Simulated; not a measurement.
## 2H-WS2 3 layers, 2H (AA'): dipole of the cell against applied field, fitted and tested on a withheld row

System: 2H-WS2 3 layers, 2H (AA'), 6 S and 3 W in the cell. Cell as run: a = 3.156, b = 3.156, c = 33.312 Å, angles 90.0, 90.0, 120.0°, 9 atoms. From the study “3-layer 2H-WS2 (2H stacking) in a perpendicular field”.

Method: plane-wave DFT, PBE-D3(BJ), built-in PAW; response to a field along the normal, atoms held. The program's warnings: xc potential rough in thin density. Semilocal functionals give gaps that are too small, and excitons are not included. Spin-orbit coupling is left out, which matters for the bands of elements this heavy.

Computed values, one withheld:

```tsv
applied field (V/Å)	dipole of the cell (e·Å)
-0.1	-0.0736
0	0.0000
0.1	0.0736
0.2	?
0.3	0.2207
```

Q: What dipole of the cell should the row at applied field = 0.2 V/Å hold? Fit a suitable law to the other rows.

**Law.** In a weak field the induced dipole is proportional to the field, so the points should lie on a straight line whose intercept is the permanent dipole. In symbols, p = c0 + c1 F, with dipole of the cell in e·Å.

**Fit.** Least squares on 4 rows: the means are 0.075 for F and 0.055175 for the value; the sums about the means are Sxx = 0.0875 and Sxy = 0.0643775. So c1 = Sxy/Sxx = 0.735743 and c0 = 0.055175 − c1 × 0.075 = -5.7143e-6.

```tsv
applied field (V/Å)	computed	fit	computed − fit
-0.1	-0.0736	-0.07358	-0.00002
0	0.0000	-0.00001	0.00001
0.1	0.0736	0.07357	0.00003
0.3	0.2207	0.22072	-0.00002
```

The slope, 0.736 e Å²/V, is the response of the cell; times 14.40 eV Å it is a polarisability volume α of 10.6 Å³. Over the cell's area of 8.625 Å², 4πα/A = 15.4 Å, which in a slab model is d (1 − 1/ε).

**Prediction.** At applied field = 0.2 V/Å the law predicts 0.14714 e·Å. The computed value is 0.1471 e·Å, within one unit of its last digit of the prediction. The row lies between fitted rows, so this is an interpolation. The miss is of the size of the rounding of the printed values.

Measured cost of this study's runs, whether or not they are used above (PBE-D3(BJ), WS2, 9 atoms, k-mesh 18×18×1, cutoff 420 eV), all on 4 threads of Intel Xeon at 2.50GHz (Skylake/Cascade Lake), shared host:

| run | runs | wall time |
| --- | --- | --- |
| SCF, bands and DOS | 1 | 58 s |
| SCF and bands | 4 | 55 to 60 s each |

[Logs are printed without paths, hosts, clocks, repeated set-up lines and the standing remarks that a program may print on its own settings, such as how far it seeks lower states.]

[Hosts, paths, dates, database ids (printed as entryN), source tags and the programs' standing remarks are cut or masked in the printed files.]

[Maps of the electrostatic potential energy from the program leave out the sawtooth potential of an applied field or a dipole correction, so their vacuum need not be flat; planar profiles and work functions include it.]
